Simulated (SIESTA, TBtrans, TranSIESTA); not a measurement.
# 1,2-ethanedithiolate between two Ni chains: electron transport, part 4 of 5

How much does the conductance of 1,2-ethanedithiolate between two Ni chains change when one lead's moments are turned? The current runs along the third cell vector; the first and last atoms are layers of the leads.

SIESTA 5.4.2, TranSIESTA 5.4.2 and TBtrans 5.4.2; LDA, numerical atomic orbitals (SZP), PseudoDojo norm-conserving files converted to PSML; Green functions with half-infinite leads (the session's first sound run).

So far, conductance (G₀): step 4 (transmission at zero bias, case parallel) 0.138.

## 6. The second electrode, moments turned, case antiparallel

This step: LDA, numerical atomic orbitals (SZP), PseudoDojo norm-conserving files converted to PSML; periodic bulk run (SIESTA 5.4.2).

System of this step: principal layer of the right lead, moments turned. The cell holds 4 atoms: 4 Ni. Its edges and angles: a = 9.405 Å, b = 9.000 Å, c = 8.640 Å, α = 90.0°, β = 90.0°, γ = 90.0°. Vacuum lies along a and b. The structure's axis is c.

With opposed moments the two leads differ, so the upper one needs an electrode run of its own, started with the moments turned.

ELECR.fdf reads:

```
SystemLabel ELECR
NumberOfAtoms 4
NumberOfSpecies 4
%block ChemicalSpeciesLabel
  1 28 Ni
  2 16 S
  3 1 H
  4 6 C
%endblock ChemicalSpeciesLabel
LatticeConstant 1.0 Ang
%block LatticeVectors
  9.405324 0.000000 0.000000
  0.000000 9.000000 0.000000
  0.000000 0.000000 8.640000
%endblock LatticeVectors
AtomicCoordinatesFormat Ang
%block AtomicCoordinatesAndAtomicSpecies
  4.702662 4.500000 1.080000 1
  4.702662 4.500000 3.240000 1
  4.702662 4.500000 5.400000 1
  4.702662 4.500000 7.560000 1
%endblock AtomicCoordinatesAndAtomicSpecies
%block DM.InitSpin
  1 -1.00
  2 -1.00
  3 -1.00
  4 -1.00
%endblock DM.InitSpin
XC.Functional LDA
XC.Authors PW92
PAO.BasisSize SZP
PAO.EnergyShift 0.01 Ry
PAO.SplitNorm 0.15
Mesh.Cutoff 300 Ry
ElectronicTemperature 300 K
Spin polarized
MaxSCFIterations 200
SCF.MustConverge true
SCF.DM.Tolerance 0.0001
SCF.H.Tolerance 0.001 eV
SCF.Mixer.Method Pulay
SCF.Mixer.Weight 0.05
SCF.Mixer.History 10
WriteMullikenPop 1
%block kgrid.MonkhorstPack
  1 0 0 0.0
  0 1 0 0.0
  0 0 36 0.0
%endblock kgrid.MonkhorstPack
Diag.ParallelOverK true
TS.HS.Save true
TS.DE.Save true
```

Run with:

```
> OMP_NUM_THREADS=1 mpirun -n 4 siesta ELECR.fdf > antiparallel.lead2.out
```

The log of the run:

```text
[set-up: chosen lines alone; mixer, timer, moment and ruler lines and repeats of a warning are left out throughout]
                           *  WELCOME TO SIESTA  *
reinit: Reading from file ELECR.fdf
reinit: System Label: ELECR
Semicore shell(s) with  8 electrons included in the valence for Ni
# WARNING: This information might be incomplete!
siesta: System type = chain
initatomlists: Number of atoms, orbitals, and projectors:      4    52    72
redata: Spin configuration                          = collinear
redata: Mesh Cutoff                                 =   300.0000 Ry
redata: Max. number of SCF Iter                     =      200
Total number of electrons:    72.000000
siesta: k-grid: Number of k-points = 19
Attempting to read DM from file... Failed...
InitMesh: MESH = 100 x 96 x 96 = 921600
InitMesh: Mesh cutoff (required, used) =   300.000   312.431 Ry
[...]
iscf     Eharris(eV)        E_KS(eV)     FreeEng(eV)     dDmax    Ef(eV) dHmax(eV)
   scf:    1   -18224.209362   -18217.208082   -18217.258851  0.799792 -1.789825  4.489527
   scf:    2   -18217.868711   -18217.558407   -18217.609336  0.008047 -1.915660  3.537122
   scf:    3   -18218.159151   -18218.005054   -18218.057350  0.020746 -2.304749  0.799358
   scf:    4   -18217.705702   -18217.921382   -18217.972429  0.032701 -2.571729  1.477107
   scf:    5   -18217.143505   -18217.572623   -18217.624904  0.015528 -2.840560  2.848077
   scf:    6   -18218.263017   -18218.013891   -18218.063256  0.039793 -2.422335  0.973385
   scf:    7   -18218.056933   -18218.058190   -18218.108236  0.024952 -2.248724  0.203693
   scf:    8   -18218.058089   -18218.058140   -18218.108184  0.000045 -2.248286  0.205651
   scf:    9   -18218.058078   -18218.058109   -18218.108152  0.000038 -2.247998  0.208857
   scf:   10   -18218.060181   -18218.060069   -18218.110032  0.004981 -2.281650  0.056063
   scf:   11   -18218.060165   -18218.060118   -18218.110069  0.000371 -2.280844  0.046240
mix: Pulay -- inversion failed, > SVD [rank/size] 8 / 9
   scf:   12   -18218.060372   -18218.060265   -18218.110176  0.000723 -2.276137  0.017218
   scf:   13   -18218.060062   -18218.060173   -18218.110113  0.000518 -2.279388  0.037036
   scf:   14   -18218.060254   -18218.060215   -18218.110135  0.000407 -2.278524  0.033375
   scf:   15   -18218.060341   -18218.060299   -18218.110194  0.000324 -2.273195  0.001702
   scf:   16   -18218.060297   -18218.060298   -18218.110194  0.000020 -2.273384  0.002710
   scf:   17   -18218.060309   -18218.060304   -18218.110195  0.000093 -2.272982  0.000132
SCF Convergence by DM+H criterion
max |DM_out - DM_in|         :     0.0000934845
max |H_out - H_in|      (eV) :     0.0001321580
SCF cycle converged after 17 iterations
[...]
siesta: E_KS(eV) =           -18218.0603
[...]
Max    0.000000    constrained
[...]
siesta: Final energy (eV):
siesta:  Band Struct. =   -2526.417333
siesta:       Kinetic =    8759.412478
siesta:       Hartree =   16086.732481
siesta:         Edftu =       0.000000
siesta:       Eso     =       0.000000
siesta:    Ext. field =       0.000000
siesta:         Exch. =   -2144.715892
siesta:         Corr. =    -168.428826
siesta:     Bulk bias =       0.000000
siesta:   Exch.-corr. =   -2313.144718
siesta:  Ion-electron =  -41048.142746
siesta:       Ion-ion =     297.082202
siesta:       Ekinion =       0.000000
siesta: D3 dispersion =       0.000000
siesta:         Total =  -18218.060304
siesta:         Fermi =      -2.272982
[...]
WARNING: BASIS_ENTHALPY and BASIS_HARRIS_ENTHALPY files are deprecated. They will be removed in future releases.
[...]
Mulliken Atomic Populations:
Atom #   charge [q] valence [e]      Sz [e]  Species
     1    -0.000000   18.000000   -1.388906  Ni
     2     0.000000   18.000000   -1.388906  Ni
     3    -0.000000   18.000000   -1.388906  Ni
     4     0.000000   18.000000   -1.388906  Ni
-------------------------------------------
 Total    -0.000000               -5.555624
[...]
Job completed
Job completed
```

Elapsed: 3.2 s, on 4 MPI ranks of Arm Neoverse V2, shared host; peak memory 0.77 GiB.

This step gave:

```
orbitals : 52
```

Mulliken moment by atom:

| atom | Mulliken moment (μB) |
| --- | --- |
| Ni1 | -1.39 |
| Ni2 | -1.39 |
| Ni3 | -1.39 |
| Ni4 | -1.39 |

## 7. Self-consistent junction, 0 V, case antiparallel

This step: LDA, numerical atomic orbitals (SZP), PseudoDojo norm-conserving files converted to PSML; open system by non-equilibrium Green functions (TranSIESTA 5.4.2).

System of this step: 1,2-ethanedithiolate between two Ni chains, antiparallel. The cell holds 20 atoms: 12 Ni, 2 S, 4 H and 2 C. Cell: a = 9.405 Å, b = 9.000 Å, c = 31.551 Å, α = 90.0°, β = 90.0°, γ = 90.0°. Regions: left electrode layer, 4 atoms (4 Ni); scattering region, 12 atoms (4 Ni, 2 S, 4 H and 2 C); right electrode layer, 4 atoms (4 Ni). Vacuum lies along a and b. The structure's axis is c.

Changed here: antiparallel.

DEV.fdf reads:

```
SystemLabel DEV
NumberOfAtoms 20
NumberOfSpecies 4
%block ChemicalSpeciesLabel
  1 28 Ni
  2 16 S
  3 1 H
  4 6 C
%endblock ChemicalSpeciesLabel
LatticeConstant 1.0 Ang
%block LatticeVectors
  9.405324 0.000000 0.000000
  0.000000 9.000000 0.000000
  0.000000 0.000000 31.551191
%endblock LatticeVectors
AtomicCoordinatesFormat Ang
%block AtomicCoordinatesAndAtomicSpecies
  4.702662 4.500000 1.080000 1
  4.702662 4.500000 3.240000 1
  4.702662 4.500000 5.400000 1
  4.702662 4.500000 7.560000 1
  4.702662 4.500000 9.720000 1
  4.702662 4.500000 11.880000 1
  5.471674 5.231332 13.841294 2
  5.662393 3.371725 15.340352 3
  3.250001 4.106421 15.441768 3
  5.397665 4.426185 15.471673 4
  4.007660 4.573823 16.079517 4
  6.155324 4.893590 16.109422 3
  3.742934 5.628283 16.210840 3
  3.933649 3.768673 17.709895 2
  4.702662 4.500000 19.671191 1
  4.702662 4.500000 21.831191 1
  4.702662 4.500000 23.991191 1
  4.702662 4.500000 26.151191 1
  4.702662 4.500000 28.311191 1
  4.702662 4.500000 30.471191 1
%endblock AtomicCoordinatesAndAtomicSpecies
%block DM.InitSpin
  1 1.00
  2 1.00
  3 1.00
  4 1.00
  5 1.00
  6 1.00
  15 -1.00
  16 -1.00
  17 -1.00
  18 -1.00
  19 -1.00
  20 -1.00
%endblock DM.InitSpin
XC.Functional LDA
XC.Authors PW92
PAO.BasisSize SZP
PAO.EnergyShift 0.01 Ry
PAO.SplitNorm 0.15
Mesh.Cutoff 300 Ry
ElectronicTemperature 300 K
Spin polarized
MaxSCFIterations 200
SCF.MustConverge true
SCF.DM.Tolerance 0.002
SCF.H.Tolerance 0.03 eV
TS.SCF.DM.Tolerance 0.0001
TS.SCF.H.Tolerance 2.205e-04 Ry
SCF.Mixer.Method Pulay
SCF.Mixer.Weight 0.05
SCF.Mixer.History 10
WriteMullikenPop 1
%block kgrid.MonkhorstPack
  1 0 0 0.0
  0 1 0 0.0
  0 0 5 0.0
%endblock kgrid.MonkhorstPack
%block TS.Elecs
  Left
  Right
%endblock TS.Elecs
%block TS.Elec.Left
  HS ELEC.TSHS
  DM-init bulk
  chemical-potential Left
  semi-inf-direction -A3
  electrode-position 1
  bulk true
  Eta 0.0001 eV
  Out-of-core true
  tbt.Out-of-core false
%endblock TS.Elec.Left
%block TS.Elec.Right
  HS ELECR.TSHS
  DM-init bulk
  chemical-potential Right
  semi-inf-direction +A3
  electrode-position end -1
  bulk true
  Eta 0.0001 eV
  Out-of-core true
  tbt.Out-of-core false
%endblock TS.Elec.Right
%block TS.ChemPots
  Left
  Right
%endblock TS.ChemPots
%block TS.ChemPot.Left
  mu V/2
  contour.eq
    begin
      C-Left
      T-Left
    end
%endblock TS.ChemPot.Left
%block TS.Contour.C-Left
  part circle
  from -130.0 eV + V/2 to -10 kT + V/2
  points 40
  method g-legendre
%endblock TS.Contour.C-Left
%block TS.Contour.T-Left
  part tail
  from prev to inf
  points 10
  method g-fermi
%endblock TS.Contour.T-Left
%block TS.ChemPot.Right
  mu -V/2
  contour.eq
    begin
      C-Right
      T-Right
    end
%endblock TS.ChemPot.Right
%block TS.Contour.C-Right
  part circle
  from -130.0 eV - V/2 to -10 kT - V/2
  points 40
  method g-legendre
%endblock TS.Contour.C-Right
%block TS.Contour.T-Right
  part tail
  from prev to inf
  points 10
  method g-fermi
%endblock TS.Contour.T-Right
TS.Elecs.Neglect.Principal true
TS.Contours.Eq.Pole 2.5 eV
%block TS.Contours.nEq
  neq
%endblock TS.Contours.nEq
%block TS.Contour.nEq.neq
  part line
  from -|V|/2 - 5 kT to |V|/2 + 5 kT
  delta 0.02 eV
  method mid-rule
%endblock TS.Contour.nEq.neq
SaveElectrostaticPotential true
DM.UseSaveDM true
SolutionMethod transiesta
TS.Voltage 0 eV
TS.SCF.dQ.Converge false
TS.Contours.nEq.Eta 0.005 eV
```

Run with:

```
> OMP_NUM_THREADS=1 mpirun -n 4 siesta DEV.fdf > antiparallel.scf0.out
```

The log of the run:

```text
[...]
initatomlists: Number of atoms, orbitals, and projectors:     20   208   288
siesta: k-grid: Number of k-points = 3
ts: Voltage                                         =    0.0000 Volts
Attempting to read DM, EDM from TSDE file... Failed...
Attempting to read DM from file... Failed...
InitMesh: MESH = 100 x 96 x 360 = 3456000
[...]
iscf     Eharris(eV)        E_KS(eV)     FreeEng(eV)     dDmax    Ef(eV) dHmax(eV)
[...]
ts-scf:   26   -67194.584429   -67194.582607   -67194.582607  0.000109 -2.328752  0.003839
[...]
ts-q:    95.455    71.404     0.610    71.404     0.610  0.788E-01  0.204E-05
ts-scf:   29   -67194.582500   -67194.582316   -67194.582316  0.000025 -2.328752  0.000823
[...]
SCF Convergence by DM+H criterion
max |DM_out - DM_in|         :     0.0000245015
max |H_out - H_in|      (eV) :     0.0008229230
     Q(TS) - Q(dev)          :     0.0787962767
SCF cycle converged after 29 iterations
Total charge                  [Q]  :    120.03940    120.03940    240.07880
Excess charge                [dQ]  :  7.87963E-02
siesta:         Total =  -55642.901418
siesta:         Fermi =      -2.328752
dhscf: Vacuum level (max, mean) =    1.496142    0.361364 eV
Job completed
```

It took 89 s on 4 MPI ranks; peak memory 1.2 GiB.

This step gave:

| Property | Result |
| --- | --- |
| orbitals | 208 |
| excess charge of the open region | 0.0788 e |

Mulliken moment by atom:

```
atom  Mulliken moment (μB)
 Ni1                  1.39
 Ni2                  1.39
 Ni3                  1.39
 Ni4                  1.38
 Ni5                  1.48
 Ni6                  1.45
  S7                  0.12
  H8                  0.00
  H9                  0.00
 C10                  0.00
 C11                  0.00
 H12                  0.00
 H13                  0.00
 S14                 -0.12
Ni15                 -1.45
Ni16                 -1.48
Ni17                 -1.38
Ni18                 -1.39
Ni19                 -1.39
Ni20                 -1.39
```

The open region is not held to a fixed charge; it ends 0.079 electron over neutrality, which can shift levels. The largest force on an atom between the electrode layers and over 3 Å from them is 3.0 eV/Å, so this geometry lies far from its minimum at this level.

## 8. Transmission at zero bias, case antiparallel

This step: LDA, numerical atomic orbitals (SZP), PseudoDojo norm-conserving files converted to PSML; open system by non-equilibrium Green functions (TBtrans 5.4.2).

TBT.fdf reads:

```
TS.Voltage 0 eV
%block TBT.k
  1 0 0 0.0
  0 1 0 0.0
  0 0 1 0.0
%endblock TBT.k
%block TBT.Contour.line
  from -2.0125 eV to 2.0125 eV
  delta 0.025 eV
  method mid-rule
%endblock TBT.Contour.line
TBT.T.Bulk true
TBT.DOS.Gf true
TBT.T.Eig 3
TBT.Elecs.Eta 0.0001 eV
TBT.DOS.A true
TBT.Current.Orb true
%include DEV.fdf
```

Run with:

```
> OMP_NUM_THREADS=1 mpirun -n 4 tbtrans TBT.fdf > antiparallel.tbt0.out
```

The log of the run:

```text
[set-up: chosen lines alone; mixer, timer, moment and ruler lines and repeats of a warning are left out throughout]
                           *  WELCOME TO TBtrans  *
reinit: Reading from file TBT.fdf
reinit: System Label: DEV
tbt: Number of transport k-points = 1
tbt: Electronic temperature (reference)             =  300.0000 K
tbt: No applied bias
tbt:           >> Electrodes <<
tbt: >> Left
tbt:   Chemical shift                               =    0.000000 eV
tbt:   Electronic temperature                       =  300.000000 K
[...]
Left principal cell is perfect!
 Right principal cell is perfect!
Region (12): [A]-device
  [ 5 -- 16 ]
  [ 1 -- 4 ]
  [ 5 -- 6 ]
  [ 17 -- 20 ]
  [ 15 -- 16 ]
Region (4): [TRI] device region
tbt: [memory] sum of electrode and sparse: 726.539 kB
tbt: Estimated file size of DEV.TBT_UP.nc: 4.590 MB
[...]
Currents (ensure entire Fermi function window):
Left -> Right, V [V] / I [A]:  0.00000     V /  0.00000     A
Left -> Right, V [V] / P [W]:  0.00000     V /  0.00000     W
[...]
tbt: Estimated file size of DEV.TBT_DN.nc: 4.590 MB
[...]
Currents (ensure entire Fermi function window):
Left -> Right, V [V] / I [A]:  0.00000     V /  0.00000     A
Left -> Right, V [V] / P [W]:  0.00000     V /  0.00000     W
```

The job ended after 2.1 s (4 MPI ranks; peak memory 0.23 GiB).

Numbers from this step:

- transmission of spin up: 0.03165
- transmission of spin down: 0.03165
- conductance: 0.03220 G₀
- thermopower: 0.5147 μV/K

Each spin. Transmission, up = down against energy, zero at the Fermi level:

```
energy (eV)  transmission, up = down
     -2.000                    0.165
     -1.900                    0.113
     -1.800                   0.0656
     -1.700                   0.0555
     -1.600                    0.682
     -1.500                    0.486
     -1.400                    0.359
     -1.300                    0.262
     -1.250                    0.873
     -1.200                    0.408
     -1.100                    0.427
     -1.000                    0.458
     -0.900                    0.456
     -0.800                    0.458
     -0.700                    0.562
     -0.675                    0.726
     -0.600                    0.105
     -0.500                   0.0534
     -0.400                   0.0404
     -0.300                   0.0357
     -0.200                   0.0383
     -0.100                   0.0332
      0.000                   0.0317
      0.100                   0.0284
      0.200                   0.0197
      0.300                   0.0158
      0.400                   0.0124
      0.500                  0.00920
      0.600                  0.00556
      0.700                   7.9e-4
      0.800                   6.1e-4
      0.900                   5.2e-4
      1.000                   4.5e-4
      1.100                   4.4e-4
      1.200                   3.8e-4
      1.300                  0.00307
      1.400                  0.00548
      1.500                  0.00755
      1.600                  0.00959
      1.700                   0.0117
      1.800                   0.0141
      1.900                   0.0167
      2.000                   0.0197
```

The conductance is 0.0322 G0, 0.23 times that of the case parallel. The largest eigenchannels at the Fermi level pass 0.032 and 0.032.

(Continued in part 5 of 5.)

[Logs are printed without paths, hosts, clocks, repeated set-up lines and the standing remarks that a program may print on its own settings, such as how far it seeks lower states.]

[Hosts, paths, dates, database ids (printed as entryN), source tags and the programs' standing remarks are cut or masked in the printed files.]

[The hand estimate by Mott's formula is printed only where it lies within 25 % of the full integral.]
